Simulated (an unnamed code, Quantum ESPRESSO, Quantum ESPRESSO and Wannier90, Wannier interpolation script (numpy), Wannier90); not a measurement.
**1T ReF2 monolayer: intrinsic Hall effects**

Aim: the intrinsic anomalous Hall and Nernst conductivities of 1T ReF2 monolayer, and how far they are converged.

Calculated with Quantum ESPRESSO and Wannier90; PBE with U = 0.75 eV on Re, plane waves, spinors with spin–orbit coupling; Wannier interpolation.

## (1) The structure

The cell holds 3 atoms: 1 Re and 2 F. Cell: a = 2.854 Å, b = 2.854 Å, c = 15.400 Å, α = 90.0°, β = 90.0°, γ = 120.0°. own sheet built from covalent radii, 13 A of vacuum; start for a relaxation. Vacuum lies along c.

 

## (2) Coarse relaxation

The built sheet is only a guess, so atoms and in-plane cell are relaxed first, cheaply: no spin–orbit coupling and a coarse mesh. The height of the cell is held.

Contents of input.yaml:

```yaml
crystal:
  lattice:
    - [2.85376, 0.0, 0.0]
    - [-1.42688, 2.471429, 0.0]
    - [0.0, 0.0, 15.4]
  atoms:
    - { symbol: Re, position: [0.0, 0.0, 0.5], spin: 2.0 }
    - { symbol: F, position: [0.33333333, 0.66666667, 0.5779336] }
    - { symbol: F, position: [0.66666667, 0.33333333, 0.4220664] }
magnetization:
  spin_polarized: true
kpoints:
  mp_grid: { grid: [7, 7, 1] }
scf:
  occupations: { method: fermi_dirac, width: 0.05 }
  max_iter: 100
hamiltonian:
  xc: pbe
  hubbard: { sites: [{ species: Re, l: d, u_eff: 0.75 }] }
relax:
  adjacent_minimum: "off"
  f_tol: 0.05
  max_steps: 40
  cell: { fix: [c, alpha, beta] }
```

The run is started by

```sh
$ dft run input.yaml --threads 4 --pin off --max-ram 10240MiB --backend cpu --events-out ev --progress --plain --runs-dir out
```

Numbers of over 12 decimals in the logs are rounded to 6 here.

What it wrote:

```text
Re: projections on atomic orbitals take those of the free atom [Kr 4d10 4f14] 5s2 5p6 5d5 6s2, of charge +0.00 (hamiltonian.pseudopotentials.projection_atoms); the dataset's partial waves leave at most 7.1e-5 of an orbital's norm unspanned inside its sphere
[...]
F+E_penalty+E_count = -12480.36393701 eV   max|allowed force component| = 1.035e-3 eV/Å   (the final SCF, on the basis selected at the relaxed cell)
  cell:  # Å, volume = 99.6761 Å³
    - [2.733820, 0, 0]
    - [-1.366910, 2.367558, 0]
    - [0, 0, 15.4]
  atoms:
    - { symbol: Re, position: [0, 0, 0.500000] }
    - { symbol: F, position: [0.333333, 0.666667, 0.606079] }
    - { symbol: F, position: [0.666667, 0.333333, 0.393921] }
[key lines of the parts left out:]
SCF converged after 6 iterations
Magnetization: 1.2041 μB (15.1020 up, 13.8980 down)
Free energy (F): -12480.363937 eV
Fermi energy:    0.743593 eV
P = ⅓ Tr σ = -0.0043 GPa (-0.043 kbar)
```

Elapsed: 12 s, on 4 threads of Arm Neoverse V1, shared host; peak memory 0.4 GiB; 41 s of CPU time.

Relaxation path:

```tsv
step	energy less that of the first step (eV)	largest force component (eV/Å)	pressure (GPa)	volume (Å³)
1	0.0000	4.3613	12.52	108.61
2	-1.0344	1.1602	2.43	109.92
3	-1.1540	0.7664	1.83	104.16
4	-1.2592	0.4177	0.11	96.53
5	-1.2794	0.0737	-0.58	101.96
6	-1.2906	0.0265	0.42	99.25
7	-1.2906	0.0088	0.02	99.94
8*	-1.2831	0.0092	-0.14	99.94
9	-1.2837	0.0010	0.00	99.68
10*	-1.2830	0.0010	0.00	99.68
```

Relaxation steps marked * repeat the geometry before them on a plane-wave basis chosen anew for their cell, so energy and pressure can jump there.

Forces are held to the 12 operations that the run works with; a distortion that breaks them can't arise in this run.

```tsv
cell as run	before	after	change
a (Å)	2.854	2.734	-4.2 %
b (Å)	2.854	2.734	-4.2 %
```

The atoms that moved most (Å, along periodic axes as changes of fractional coordinates times the final cell, across vacuum about the mean position):

```tsv
atom	dx	dy	dz	length
F3	0.000	0.000	-0.433	0.433
F2	0.000	0.000	0.433	0.433
```

The relaxed structure:

```cif
data_structure
_symmetry_space_group_name_H-M 'P 1'
_symmetry_Int_Tables_number 1
_cell_length_a 2.7338
_cell_length_b 2.7338
_cell_length_c 15.4000
_cell_angle_alpha 90.000
_cell_angle_beta 90.000
_cell_angle_gamma 120.000
_cell_volume 99.68
loop_
_atom_site_label
_atom_site_type_symbol
_atom_site_fract_x
_atom_site_fract_y
_atom_site_fract_z
_atom_site_occupancy
Re1 Re 0.00000 0.00000 0.50000 1
F2 F 0.33333 0.66667 0.60608 1
F3 F 0.66667 0.33333 0.39392 1
```

## (3) Relaxation

A finer mesh and a tighter force limit carry the relaxation on; a new start also renews the basis for the changed cell.

input.yaml, the sections that differ from step 2:

```yaml
crystal:
  lattice:
    - [2.7338199543, 0.0, 0.0]
    - [-1.3669099771, 2.3675575298, 0.0]
    - [0.0, 0.0, 15.4]
  atoms:
    - { symbol: Re, position: [0.0, 0.0, 0.5], spin: 2.0 }
    - { symbol: F, position: [0.3333333333, 0.6666666667, 0.6060792854] }
    - { symbol: F, position: [0.6666666667, 0.3333333333, 0.3939207146] }
kpoints:
  mp_grid: { grid: [10, 10, 1] }
relax:
  adjacent_minimum: "off"
  f_tol: 0.01
  max_steps: 60
  cell: { fix: [c, alpha, beta] }
# magnetization, scf, hamiltonian: as in step 2
```

What it wrote:

```text
[...]
Crystal: 3 atoms, lattice volume = 99.676 Å³
Basis set: ecut = 420 eV, 1965 PW (Γ), exchange–correlation on 40×40×216 points (8 copies of the dense FFT grid, shifted against one another)
Bands: 20, of which v1, the nominal top of the filled ones, is band 15 counted from 1 (14 counted from 0)
Symmetry: 12 space group operations
[...]
Occupation matrices written to <dir>
--- Relaxed structure (4 steps of the walk, 4 accepted, 1 SCFs on fresh bases) ---
[...]
cell:  # Å, volume = 98.6708 Å³
    - [2.719999, -2.8721591593737235e-11, 0]
    - [-1.359999, 2.355588, 0]
    - [0, 0, 15.4]
  atoms:
    - { symbol: Re, position: [0, 0, 0.500000] }
    - { symbol: F, position: [0.333333, 0.666667, 0.607172] }
    - { symbol: F, position: [0.666667, 0.333333, 0.392828] }
[key lines of the parts left out:]
SCF converged after 6 iterations
Magnetization: 1.0388 μB (15.0194 up, 13.9806 down)
Free energy (F): -12480.349598 eV
Fermi energy:    0.748566 eV
P = ⅓ Tr σ = -0.0233 GPa (-0.233 kbar)
```

It took 7.7 s on 4 threads; peak memory 0.42 GiB.

Relaxation path:

```tsv
step	energy less that of the first step (eV)	largest force component (eV/Å)	pressure (GPa)	volume (Å³)
1	0.0000	0.0899	-0.12	99.68
2	-0.0048	0.0305	0.25	98.38
3	-0.0045	0.0204	-0.09	98.72
4	-0.0046	0.0009	0.01	98.67
5*	-0.0030	0.0007	-0.02	98.67
```

Relaxation steps marked * repeat the geometry before them on a plane-wave basis chosen anew for their cell, so energy and pressure can jump there.

Forces are held to the 12 operations that the run works with; a distortion that breaks them can't arise in this run.

```tsv
cell as run	before	after	change
a (Å)	2.734	2.720	-0.5 %
b (Å)	2.734	2.720	-0.5 %
```

The atoms that moved most (Å, along periodic axes as changes of fractional coordinates times the final cell, across vacuum about the mean position):

```tsv
atom	dx	dy	dz	length
F2	0.000	0.000	0.017	0.017
F3	0.000	0.000	-0.017	0.017
```

Final coordinates:

```
Re F
1.0
     2.72000    0.00000    0.00000
    -1.36000    2.35559    0.00000
     0.00000    0.00000   15.40000
Re F
1 2
Direct
  0.00000 0.00000 0.50000
  0.33333 0.66667 0.60717
  0.66667 0.33333 0.39283
```

The net moment goes from 1.20 to 1.04 μB between the two meshes, so the state isn't converged in the mesh.

The relaxations use PAW potentials, the runs below norm-conserving ones.

## (4) The state with spin–orbit coupling

Without spin–orbit coupling the anomalous Hall conductivity of a collinear magnet vanishes, so the run uses two-component states. It also sets the energy scale for the windows of the Wannier step. With the coupling on, the direction of the moments lowers the symmetry and decides which components may be finite.

Starting order: parallel moments, majority spin along (0.00, 0.00, 1.00).

Contents of scf.in:

```
&control
  calculation = 'scf', prefix = 'w', outdir = './tmp', pseudo_dir = './pseudo'
/
&system
  ibrav = 0, nat = 3, ntyp = 2
  ecutwfc = 71
  occupations = 'smearing', smearing = 'mv', degauss = 0.009996
  nbnd = 39
  noncolin = .true., lspinorb = .true.
  starting_magnetization(1) = 0.200, angle1(1) = 0.0000, angle2(1) = 0.0000
/
&electrons
  conv_thr = 1e-09, mixing_beta = 0.4, mixing_mode = 'TF', electron_maxstep = 100
/
CELL_PARAMETERS angstrom
 2.71999879 -0.00000000 -0.00000000
 -1.35999939 2.35558805 0.00000000
 -0.00000000 -0.00000000 15.40000000
ATOMIC_SPECIES
 Re 1.0 Re.upf
 F 1.0 F.upf
ATOMIC_POSITIONS crystal
 Re -0.00000000 0.00000000 0.50000000
 F 0.33333333 0.66666667 0.60717199
 F 0.66666667 0.33333333 0.39282801
K_POINTS automatic
 9 9 1 0 0 0
HUBBARD ortho-atomic
 U Re-5d 0.75
```

The run is started by

```sh
$ OMP_NUM_THREADS=1 mpirun -n 4 pw.x -nk 4 -in scf.in > scf.out
```

What it wrote:

```text
[excerpt: banner, timings and solver notes left out]
Program PWSCF v.7.5 starts
     bravais-lattice index     =            0
     lattice parameter (alat)  =       5.1401  a.u.
     unit-cell volume          =     665.8638 (a.u.)^3
     number of atoms/cell      =            3
     number of atomic types    =            2
     number of electrons       =        29.00
     number of Kohn-Sham states=           39
     kinetic-energy cutoff     =      71.0000  Ry
     charge density cutoff     =     284.0000  Ry
     scf convergence threshold =      1.0E-09
     mixing beta               =       0.4000
     number of iterations used =            8  TF        mixing
     Exchange-correlation= PBE
                           (   1   4   3   4   0   0   0)
     Noncollinear calculation with spin-orbit
     Hubbard projectors: ortho-atomic
     Hubbard parameters of DFT+U (Dudarev formulation) in eV:
     U(Re-5d) =  0.7500
     Internal variables: lda_plus_u =T, lda_plus_u_kind = 0
     Internal variables: orbital_resolved =F, hub_pot_fix =F, apply_U = F
     celldm(1)=   5.140053  celldm(2)=   0.000000  celldm(3)=   0.000000
     celldm(4)=   0.000000  celldm(5)=   0.000000  celldm(6)=   0.000000
     crystal axes: (cart. coord. in units of alat)
               a(1) = (   1.000000  -0.000000  -0.000000 )
               a(2) = (  -0.500000   0.866025   0.000000 )
               a(3) = (  -0.000000  -0.000000   5.661767 )
     reciprocal axes: (cart. coord. in units 2 pi/alat)
               b(1) = (  1.000000  0.577350  0.000000 )
               b(2) = (  0.000000  1.154701  0.000000 )
               b(3) = (  0.000000  0.000000  0.176623 )
     PseudoPot. # 1 for Re read from file:
     ./pseudo/Re.upf
     Pseudo is Norm-conserving + core correction, Zval = 15.0
     Generated using ONCVPSP code by D. R. Hamann
     PseudoPot. # 2 for F  read from file:
     ./pseudo/F.upf
     Pseudo is Norm-conserving + core correction, Zval =  7.0
     Generated using ONCVPSP code by D. R. Hamann
     atomic species   valence    mass     pseudopotential
     Re               15.00     1.00000     Re( 1.00)
     F                 7.00     1.00000     F ( 1.00)
     12 Sym. Ops., with inversion, found
   Cartesian axes
     site n.     atom                  positions (alat units)
         1        Re     tau(   1) = (  -0.0000000   0.0000000   2.8308836  )
[... cut ...]
    -2.5865  -2.3707  -1.8154  -1.6137   0.5575   1.1671   1.3698   1.8967
     2.3629   2.6976   5.5937   5.8812  10.0497  10.0998  10.1756
          k = 0.2222 0.5132 0.0000 (  6739 PWs)   bands (ev):
   -80.4791 -80.1933 -50.4087 -50.3415 -39.7355 -39.7270 -39.4068 -39.2738
   -23.9243 -23.8331 -23.7361 -23.6559  -7.3669  -7.2098  -6.8790  -6.7180
    -6.5795  -6.5206  -6.2083  -5.9783  -5.8537  -5.7296  -5.5304  -5.4027
    -2.7005  -2.4855  -0.5399  -0.3241   0.5935   1.1099   1.3698   1.7985
     2.0937   2.3883   8.4226   8.7034  10.1617  10.3935  12.2602
          k = 0.3333 0.5774 0.0000 (  6705 PWs)   bands (ev):
   -80.4733 -80.1876 -50.4211 -50.3528 -39.7127 -39.6871 -39.4865 -39.3725
   -23.8651 -23.8292 -23.6784 -23.6505  -7.0218  -6.8953  -6.7894  -6.7111
    -6.6766  -6.6365  -6.3085  -6.1259  -6.0769  -5.8883  -5.7813  -5.7054
    -1.4949  -1.3229  -1.2756  -1.0835   0.5898   1.0193   1.2165   1.7926
     1.8499   1.8857   8.6845   8.9699  11.9048  12.1125  12.8003
     the Fermi energy is     0.7722 ev
!    total energy              =    -272.27977690 Ry
     estimated scf accuracy    <          2.3E-10 Ry
     smearing contrib. (-TS)   =      -0.00007605 Ry
     internal energy E=F+TS    =    -272.27970085 Ry
     The total energy is F=E-TS. E is the sum of the following terms:
     one-electron contribution =   -1236.49107358 Ry
     hartree contribution      =     621.36175395 Ry
     xc contribution           =     -56.64232149 Ry
     ewald contribution        =     399.43703114 Ry
     Hubbard energy            =       0.05490912 Ry
     total magnetization       =    -0.00    -0.00     0.72 Bohr mag/cell
     absolute magnetization    =     0.77 Bohr mag/cell
     convergence has been achieved in  23 iterations
     XML data file, charge density, pseudopotentials, collected wavefunctions
     Called by init_run:
     Called by electrons:
     Called by c_bands:
     Called by *egterg:
     Called by h_psi:
     General routines
     Parallel routines
     Hubbard U routines
=------------------------------------------------------------------------------=
   JOB DONE.
=------------------------------------------------------------------------------=
Note: The following floating-point exceptions are signalling: IEEE_UNDERFLOW_FLAG
Note: The following floating-point exceptions are signalling: IEEE_UNDERFLOW_FLAG
Note: The following floating-point exceptions are signalling: IEEE_UNDERFLOW_FLAG
Note: The following floating-point exceptions are signalling: IEEE_UNDERFLOW_FLAG
Note: The following floating-point exceptions are signalling: IEEE_UNDERFLOW_FLAG
Note: The following floating-point exceptions are signalling: IEEE_UNDERFLOW_FLAG
Note: The following floating-point exceptions are signalling: IEEE_UNDERFLOW_FLAG
```

This step gave:

| Property | Result |
| --- | --- |
| Fermi energy | 0.7722 eV |
| magnetization | 0, 0, 0.72 μB |
| absolute magnetization | 0.77 μB |

Spin moment in the sphere by atom:

```tsv
atom	x (μB)	y (μB)	z (μB)	size
Re1	0.000	0.000	0.406	0.406
F2	0.000	0.000	0.085	0.085
F3	0.000	0.000	0.085	0.085
```

The largest moment ends at 0.41 μB, far under the largest typed one.

## (5) Reference path

A path that lies mostly off the mesh serves as the test of the interpolation.

Contents of bands.in:

```
&control
  calculation = 'bands', prefix = 'w', outdir = './tmp', pseudo_dir = './pseudo', verbosity = 'low'
/
&system
  ibrav = 0, nat = 3, ntyp = 2
  ecutwfc = 71
  occupations = 'smearing', smearing = 'mv', degauss = 0.009996
  nbnd = 39
  noncolin = .true., lspinorb = .true.
  starting_magnetization(1) = 0.200, angle1(1) = 0.0000, angle2(1) = 0.0000
/
&electrons
  conv_thr = 1e-09, mixing_beta = 0.4, mixing_mode = 'TF', electron_maxstep = 100, diago_full_acc = .true.
/
CELL_PARAMETERS angstrom
 2.71999879 -0.00000000 -0.00000000
 -1.35999939 2.35558805 0.00000000
 -0.00000000 -0.00000000 15.40000000
ATOMIC_SPECIES
 Re 1.0 Re.upf
 F 1.0 F.upf
ATOMIC_POSITIONS crystal
 Re -0.00000000 0.00000000 0.50000000
 F 0.33333333 0.66666667 0.60717199
 F 0.66666667 0.33333333 0.39282801
K_POINTS crystal_b
4
 0.00000000 0.00000000 0.00000000 10
 0.50000000 0.00000000 -0.00000000 10
 0.33333333 0.33333333 -0.00000000 10
 0.00000000 0.00000000 0.00000000 10
HUBBARD ortho-atomic
 U Re-5d 0.75
```

The run is started by

```sh
$ OMP_NUM_THREADS=1 mpirun -n 4 pw.x -nk 4 -in bands.in > bands.out
```

What it wrote:

```text
[excerpt: banner, timings and solver notes left out]
[banner, memory and clock lines left out]
     bravais-lattice index     =            0
     lattice parameter (alat)  =       5.1401  a.u.
     unit-cell volume          =     665.8638 (a.u.)^3
     number of atoms/cell      =            3
     number of atomic types    =            2
     number of electrons       =        29.00
     number of Kohn-Sham states=           39
     kinetic-energy cutoff     =      71.0000  Ry
     charge density cutoff     =     284.0000  Ry
     Exchange-correlation= PBE
[...]
1.8155   1.8760   2.1496   2.5401   5.9705   6.0569   6.3513
          k = 0.0000 0.0000 0.0000 (  6667 PWs)   bands (ev):
   -80.5746 -80.2889 -50.1731 -50.1269 -39.5347 -39.3557 -38.8087 -38.4644
   -24.5831 -24.4160 -24.2572 -24.0921  -8.7499  -8.5509  -5.9110  -5.6549
    -4.9942  -4.9525  -4.8055  -4.7531  -4.2479  -4.1971  -4.1487  -4.0952
    -3.9720  -3.7445  -1.6611  -1.4129  -0.9604  -0.7005   0.9575   1.1398
     1.7773   1.9059   2.1987   2.6026   5.7804   5.8642   6.2673
     XML data file, pseudopotentials, collected wavefunctions
     Hubbard U routines
     Hubbard U routines
```

## (6) States on the Wannier mesh

This interface needs every point of a uniform mesh, without symmetry, and many empty states for the outer window.

Contents of nscf.in:

```
&control
  calculation = 'nscf', prefix = 'w', outdir = './tmp', pseudo_dir = './pseudo', verbosity = 'low'
/
&system
  ibrav = 0, nat = 3, ntyp = 2
  ecutwfc = 71
  occupations = 'smearing', smearing = 'mv', degauss = 0.009996
  nbnd = 102
  noncolin = .true., lspinorb = .true.
  starting_magnetization(1) = 0.200, angle1(1) = 0.0000, angle2(1) = 0.0000
  nosym = .true., noinv = .true.
/
&electrons
  conv_thr = 1e-09, mixing_beta = 0.4, mixing_mode = 'TF', electron_maxstep = 100, diago_full_acc = .true.
/
CELL_PARAMETERS angstrom
 2.71999879 -0.00000000 -0.00000000
 -1.35999939 2.35558805 0.00000000
 -0.00000000 -0.00000000 15.40000000
ATOMIC_SPECIES
 Re 1.0 Re.upf
 F 1.0 F.upf
ATOMIC_POSITIONS crystal
 Re -0.00000000 0.00000000 0.50000000
 F 0.33333333 0.66666667 0.60717199
 F 0.66666667 0.33333333 0.39282801
K_POINTS crystal
36
 0.0000000000 0.0000000000 0.0000000000 0.02777778
 0.0000000000 0.1666666667 0.0000000000 0.02777778
 0.0000000000 0.3333333333 0.0000000000 0.02777778
 ... (the rest of the uniform mesh)
HUBBARD ortho-atomic
 U Re-5d 0.75
```

The run is started by

```sh
$ OMP_NUM_THREADS=1 mpirun -n 4 pw.x -nk 4 -in nscf.in > nscf.out
```

What it wrote:

```text
[excerpt: banner, timings and solver notes left out]
[banner, memory and clock lines left out]
     bravais-lattice index     =            0
     lattice parameter (alat)  =       5.1401  a.u.
     unit-cell volume          =     665.8638 (a.u.)^3
     number of atoms/cell      =            3
     number of atomic types    =            2
     number of electrons       =        29.00
     number of Kohn-Sham states=          102
     kinetic-energy cutoff     =      71.0000  Ry
     charge density cutoff     =     284.0000  Ry
[...]
21.8677  21.9330  22.0742  22.1480  22.6336  22.7074  22.7113  22.7443
    23.1573  23.2991  23.7275  23.7900  24.2085  24.3109  24.6123  24.6541
    25.0490  25.1067  25.9492  26.0727  26.0864  26.1441  26.6088  26.7193
    27.8113  27.8874  28.4373  28.5781  28.7271  28.8800  29.6441  29.7214
    30.2781  30.3516  30.6889  30.7541  31.2320  31.3919
     the Fermi energy is     0.7441 ev
     (compare with:     0.7722 eV, computed in scf)
     XML data file, pseudopotentials, collected wavefunctions
     Hubbard U routines
     Hubbard U routines
```

## (7) The interface to Wannier90

Overlaps between neighbouring points give spreads and the position operator; the spin matrices serve the spin current.

Contents of pw2wan.in:

```
&inputpp
  outdir = './tmp', prefix = 'w', seedname = 'w'
  write_mmn = .true., write_amn = .true., write_spn = .true., spn_formatted = .true.
/
```

The run is started by

```sh
$ OMP_NUM_THREADS=1 mpirun -n 4 pw2wannier90.x -in pw2wan.in > pw2wannier90.out
```

What it wrote:

```text
[excerpt: banner, timings and solver notes left out]
[banner, memory and clock lines left out]
     Reading nscf_save data
     ./tmp/w.save/
     IMPORTANT: XC functional enforced from input :
     Exchange-correlation= PBE
                           (   1   4   3   4   0   0   0)
     Any further DFT definition will be discarded
     Please, verify this is what you really want
     Reading collected, re-writing distributed wavefunctions
      Spin CASE ( non-collinear )
  Wannier mode is: standalone
  -----------------
  *** Reading nnkp
  -----------------
[...]
-0.000000    0.000000    2.830884  2  1  1    1.000000
[... cut ...]
  *** Compute  A projections
  Number of local k points =       36
  AMN calculated
  ---------------
  *** Compute  M
  ---------------
  Number of local k points =       36
  MMN calculated
  ------------------
  *** Compute  Spin
  ------------------
  Number of local k points =       36
  SPIN calculated
  *** Orbital terms are not computed
  *** SHC terms are not computed
  ----------------
  *** Write bands
  ----------------
  *** Plot info is not printed
  *** Parity info is not printed
  ------------
  *** Stop pp
  ------------
     Internal routines:
     Internal routines:
```

[end of part 1 of 3]

[Logs and program files are shortened in this print: banners, set-up blocks, solver, clock and traceback lines can be left out without a mark of their own.]

[Logs are printed without paths, hosts, clocks, repeated set-up lines and the standing remarks that a program may print on its own settings, such as how far it seeks lower states.]

[Hosts, paths, dates, database ids (printed as entryN), source tags and the programs' standing remarks are cut or masked in the printed files.]

[Where a cell is said to come from a database of computed structures, the database is the Materials Project.]

[Lattice constants of own cells that a recipe calls measured were typed without a cited source.]
